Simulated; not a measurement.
# Ta(100) / 5.0 Å vacuum / Ta(100): how fine must the k-mesh be?, part 2 of 2

How does the current of Ta(100) / 5.0 Å vacuum / Ta(100) move with the k-mesh?

unnamed code; plane-wave DFT, PBE, PAW files; density and current solved under bias between two reservoirs (Landauer), atoms on ideal sites.

So far. Step 4 (Transmission mesh of span 50 Å): The biased cycles converged, and the potential of a lead differs from one period to the next by at most 84 meV, more than the few hundredths of an eV wanted.

## (5) Transmission mesh of span 90 Å

This rung takes 9×9 points for the density and 28×28 for the transmission; the ladder names a rung by the width, 90 Å, that the transmission's count times the spacing of lattice rows has to reach.

File input.yaml:

```yaml
crystal:
  lattice:
    - [3.30256, 0.0, 0.0]
    - [0.0, 3.30256, 0.0]
    - [0.0, 0.0, 65.23584]
  atoms:
    - { symbol: Ta, position: [0.0, 0.0, 0.1073029795] }
    - { symbol: Ta, position: [0.5, 0.5, 0.1326154457] }
    - { symbol: Ta, position: [0.0, 0.0, 0.157927912] }
    - { symbol: Ta, position: [0.5, 0.5, 0.1832403783] }
    - { symbol: Ta, position: [0.0, 0.0, 0.2085528446] }
    - { symbol: Ta, position: [0.5, 0.5, 0.2338653108] }
    - { symbol: Ta, position: [0.0, 0.0, 0.2591777771] }
    - { symbol: Ta, position: [0.5, 0.5, 0.2844902434] }
    - { symbol: Ta, position: [0.0, 0.0, 0.3098027097] }
    - { symbol: Ta, position: [0.5, 0.5, 0.335115176] }
    - { symbol: Ta, position: [0.0, 0.0, 0.3604276422] }
    - { symbol: Ta, position: [0.5, 0.5, 0.3857401085] }
    - { symbol: Ta, position: [0.0, 0.0, 0.4110525748] }
    - { symbol: Ta, position: [0.5, 0.5, 0.4363650411] }
    - { symbol: Ta, position: [0.0, 0.0, 0.4616775073] }
    - { symbol: Ta, position: [0.0, 0.0, 0.5383224927] }
    - { symbol: Ta, position: [0.5, 0.5, 0.5636349589] }
    - { symbol: Ta, position: [0.0, 0.0, 0.5889474252] }
    - { symbol: Ta, position: [0.5, 0.5, 0.6142598915] }
    - { symbol: Ta, position: [0.0, 0.0, 0.6395723578] }
    - { symbol: Ta, position: [0.5, 0.5, 0.664884824] }
    - { symbol: Ta, position: [0.0, 0.0, 0.6901972903] }
    - { symbol: Ta, position: [0.5, 0.5, 0.7155097566] }
    - { symbol: Ta, position: [0.0, 0.0, 0.7408222229] }
    - { symbol: Ta, position: [0.5, 0.5, 0.7661346892] }
    - { symbol: Ta, position: [0.0, 0.0, 0.7914471554] }
    - { symbol: Ta, position: [0.5, 0.5, 0.8167596217] }
    - { symbol: Ta, position: [0.0, 0.0, 0.842072088] }
    - { symbol: Ta, position: [0.5, 0.5, 0.8673845543] }
    - { symbol: Ta, position: [0.0, 0.0, 0.8926970205] }
kpoints:
  mp_grid: { grid: [9, 9, 1] }
hamiltonian:
  xc: pbe
scf:
  occupations: { method: fermi_dirac, width: 0.1 }
  max_iter: 80
output:
  current_voltage:
    leads: [[6, 8], [21, 23]]
    bias: [0.5]
    kmesh: [28, 28]
    de: 0.036
    electrode_ends: [14, 15]
  write_potential: true
  write_density: true
  volumetric_format: npy
```

Started as:

```bash
$ dft run input.yaml --threads 4 --pin off --max-ram 15360MiB --backend cpu --events-out ev --progress --plain --runs-dir out
```

Numbers of over 12 decimals in the logs are rounded to 6 here.

The program printed:

```text
[...]
Crystal: 30 atoms, lattice volume = 711.521 Å³
Basis set: ecut = 420 eV, 14051 PW (Γ)
Bands: 234, of which v1, the nominal top of the filled ones, is band 195 counted from 1 (194 counted from 0)
Symmetry: 16 space group operations
[...]
k-points: 15 of 81
[...]
SCF iter   1: F=—  HF=-297961.762618 eV  |F-HF|=—  |Δ(HF+E_count)|=         —  Δρ=1.34e-2  dr2=1.30e2  ethr=1.77e-3  ⟨swp⟩=7.9  Hψ=15732  notcnv=0  defer=31
[...]
SCF iter   9: F=-297960.830957 eV  HF=-297960.830957 eV  |F-HF|=8.96e-9  |Δ(HF+E_count)|=   2.44e-8  Δρ=9.16e-7  dr2=1.99e-8  ethr=2.56e-11  ⟨swp⟩=12.6  Hψ=10698  notcnv=0
SCF 1 converged in 9 iterations: F = -297960.830957 eV  dr2 = 1.99e-8
[...]
bias +0 V, iteration  1: dr2 1.76e-1 eV, mean Fermi level 13.4067 eV
bias +0 V, iteration  2: dr2 2.68e-3 eV, mean Fermi level 13.4065 eV
bias +0 V, iteration  3: dr2 2.84e-4 eV, mean Fermi level 13.4072 eV
bias +0 V, iteration  4: dr2 1.80e-5 eV, mean Fermi level 13.4075 eV
bias +0 V, iteration  5: dr2 7.60e-7 eV, mean Fermi level 13.4075 eV
bias +0 V, iteration  6: dr2 7.91e-8 eV, mean Fermi level 13.4076 eV
bias +0.5 V, iteration  1: dr2 1.18e3 eV, mean Fermi level 13.4233 eV
bias +0.5 V, iteration  2: dr2 6.13e1 eV, mean Fermi level 13.4080 eV
bias +0.5 V, iteration  3: dr2 2.87e-1 eV, mean Fermi level 13.4088 eV
bias +0.5 V, iteration  4: dr2 7.23e-3 eV, mean Fermi level 13.4075 eV
bias +0.5 V, iteration  5: dr2 2.12e-4 eV, mean Fermi level 13.4073 eV
bias +0.5 V, iteration  6: dr2 6.30e-5 eV, mean Fermi level 13.4069 eV
bias +0.5 V, iteration  7: dr2 8.23e-6 eV, mean Fermi level 13.4068 eV
bias +0.5 V, iteration  8: dr2 3.96e-7 eV, mean Fermi level 13.4068 eV
bias +0.5 V, iteration  9: dr2 1.58e-8 eV, mean Fermi level 13.4067 eV
transmission: 492 of 4920 steps passed
transmission: 984 of 4920 steps passed
[...]
transmission: 4920 of 4920 steps passed
[...]
SCF converged after 9 iterations
Free energy (F): -297960.830957 eV
[...]
Internal energy: -297959.607841 eV  (E = F + TS)
E sigma→0 (E₀):  -297960.219399 eV
Entropy (-TS):   -1.223116 eV (-40.771 meV/atom)
Fermi energy:    13.402845 eV
[...]
--- Band table (eV; the first three rows and the last of 15) ---
  k-point 0: bands = [... 191 lower, 14.1064, 14.1064, 14.1223, 14.1223, 14.1235, 14.1235, 14.1411, 14.1411, ... 35 higher]
  k-point 1: bands = [... 191 lower, 13.9394, 13.9411, 13.9436, 14.0202, 14.0203, 14.0332, 14.0443, 14.0570, ... 35 higher]
  k-point 2: bands = [... 191 lower, 13.4967, 13.5096, 13.5726, 13.7243, 13.7649, 13.8075, 13.8088, 13.9263, ... 35 higher]
  k-point 14: bands = [... 191 lower, 13.0462, 13.2190, 13.2266, 13.5277, 13.5407, 13.6720, 13.6803, 14.0261, ... 35 higher]
--- Current–voltage curve ---
[...]
electrodes : end at 30.12 and 35.12 Å
  density    : 358 bands, filled at a thermal energy of 1.000e-1 eV; current at 300 K
[...]
At 0 V the conductance is 1.6887e-5 S, 1.5483e14 S/m².
```

Run time: 20 min. Hardware: 4 threads of Arm Neoverse V2, shared host; peak memory 7.5 GiB; 72 min of CPU time.

Numbers from this step:

```
free energy                               : -297960.8310 eV
energy at zero smearing                   : -297960.2194 eV
Fermi energy                              : 13.40 eV
conductance at 0 V                        : 1.55e14 S/m²
conductance at 0 V per cell               : 0.2179 G₀
current at 0.5 V                          : 7.25e-6 A
voltage drop at 0.5 V                     : 0.4547 V
I/V at the lowest positive bias, per cell : 0.1872 G₀
```

Cell area 10.907 Å². Table of current through one cell, I by bias:

| bias (V) | current through one cell, I (μA) |
| --- | --- |
| 0.000 | 0 |
| 0.500 | 7.25 |

Curves for up to five of the biases; the window between the two Fermi levels is ±V/2. The transmission per spin, zone mean by energy, zero at the mean Fermi level; read off at these points:

| energy (eV) | 0 V | 0.5 V |
| --- | --- | --- |
| -0.540 | - | 0.107 |
| -0.504 | - | 0.122 |
| -0.468 | - | 0.142 |
| -0.432 | - | 0.131 |
| -0.396 | - | 0.136 |
| -0.360 | - | 0.119 |
| -0.324 | - | 0.108 |
| -0.288 | 0.131 | 0.0929 |
| -0.252 | 0.154 | 0.0996 |
| -0.216 | 0.160 | 0.0825 |
| -0.180 | 0.175 | 0.113 |
| -0.144 | 0.184 | 0.124 |
| -0.108 | 0.187 | 0.140 |
| -0.072 | 0.203 | 0.144 |
| -0.036 | 0.208 | 0.169 |
| 0.000 | 0.215 | 0.181 |
| 0.036 | 0.229 | 0.197 |
| 0.072 | 0.237 | 0.210 |
| 0.108 | 0.245 | 0.229 |
| 0.144 | 0.260 | 0.275 |
| 0.180 | 0.277 | 0.287 |
| 0.216 | 0.316 | 0.278 |
| 0.252 | 0.340 | 0.284 |
| 0.288 | 0.346 | 0.278 |
| 0.324 | - | 0.262 |
| 0.360 | - | 0.245 |
| 0.396 | - | 0.218 |
| 0.432 | - | 0.188 |
| 0.468 | - | 0.171 |
| 0.504 | - | 0.169 |
| 0.540 | - | 0.156 |

Table of open channels of the leads at 0 V, zone mean by energy, zero at the Fermi level:

| energy (eV) | channels left | channels right |
| --- | --- | --- |
| -0.288 | 3.09 | 3.09 |
| -0.252 | 3.00 | 3.00 |
| -0.216 | 2.95 | 2.95 |
| -0.180 | 2.89 | 2.89 |
| -0.144 | 2.77 | 2.77 |
| -0.108 | 2.70 | 2.70 |
| -0.072 | 2.63 | 2.63 |
| -0.036 | 2.58 | 2.58 |
| 0.000 | 2.47 | 2.47 |
| 0.036 | 2.43 | 2.43 |
| 0.072 | 2.41 | 2.41 |
| 0.108 | 2.33 | 2.33 |
| 0.144 | 2.25 | 2.25 |
| 0.180 | 2.17 | 2.17 |
| 0.216 | 2.09 | 2.09 |
| 0.252 | 2.04 | 2.04 |
| 0.288 | 2.00 | 2.00 |

The Hartree potential energy less that at 0 V, planar mean, 0.5 V by z:

| z (Å) | Hartree potential energy less that at 0 V, planar mean, 0.5 V (eV) |
| --- | --- |
| 0 | 2.0e-5 |
| 2 | 0.106 |
| 4 | 0.207 |
| 6 | 0.253 |
| 8 | 0.248 |
| 10 | 0.249 |
| 12 | 0.248 |
| 14 | 0.247 |
| 16 | 0.243 |
| 18 | 0.238 |
| 20 | 0.228 |
| 22 | 0.224 |
| 24 | 0.226 |
| 26 | 0.215 |
| 28 | 0.180 |
| 30 | 0.193 |
| 32 | 0.0860 |
| 34 | -0.120 |
| 36 | -0.175 |
| 38 | -0.217 |
| 40 | -0.237 |
| 42 | -0.231 |
| 44 | -0.231 |
| 46 | -0.240 |
| 48 | -0.238 |
| 50 | -0.248 |
| 52 | -0.249 |
| 54 | -0.250 |
| 56 | -0.250 |
| 58 | -0.250 |
| 60 | -0.250 |
| 62 | -0.170 |
| 64 | -0.0653 |

The conductance at 0 V is 1.5e14 S/m², 0.49 % under the 1.6e14 S/m² of the last finished run.

## (6) Current against the setting

This step: plane-wave DFT, PBE, PAW files; density and current solved under bias between two reservoirs (Landauer), atoms on ideal sites; current against the mesh across the current.

Current at 0.5 V against span of the transmission's mesh:

| span of the transmission's mesh (Å) | current at 0.5 V (μA) |
| --- | --- |
| 12.0 | 9.81 |
| 25.0 | 7.20 |
| 50.0 | 6.93 |
| 90.0 | 7.25 |

Table of conductance at 0 V by span of the transmission's mesh:

| span of the transmission's mesh (Å) | conductance at 0 V (S/m²) |
| --- | --- |
| 12.0 | 1.9e14 |
| 25.0 | 1.5e14 |
| 50.0 | 1.6e14 |
| 90.0 | 1.5e14 |

## (7) Outcome

| Quantity | Value |
| --- | --- |
| current at 0.5 V, least span asked of the mesh across the current 50 Å | 6.932 µA |
| current at 0.5 V, least span asked of the mesh across the current 90 Å | 7.252 µA |

Over the ladder the current at 0.5 V spans 41 %. Against the dearest finished run (20 min), the cheapest (4.3 min) is 35 % off in the current and the next-dearest (11 min) 4.4 %. The dearest run is a reference, not a converged limit. Both meshes change along the ladder, but the two middle rungs share the density's mesh: between them the current moves by 3.7 %, the effect of the transmission's mesh alone. On every other k-point the current of the dearest run differs by up to 1.7 % (at 0.5 V), a sign, though no proof, that the mesh serves. The drop across the junction at 0.5 V runs from 0.418 to 0.469 V, and the leads' misfit from 68 to 98 meV. Spin-orbit coupling is left out, which matters for Ta.

[Logs are printed without paths, hosts, clocks, repeated set-up lines and the standing remarks that a program may print on its own settings, such as how far it seeks lower states.]

[Hosts, paths, dates, database ids (printed as entryN), source tags and the programs' standing remarks are cut or masked in the printed files.]
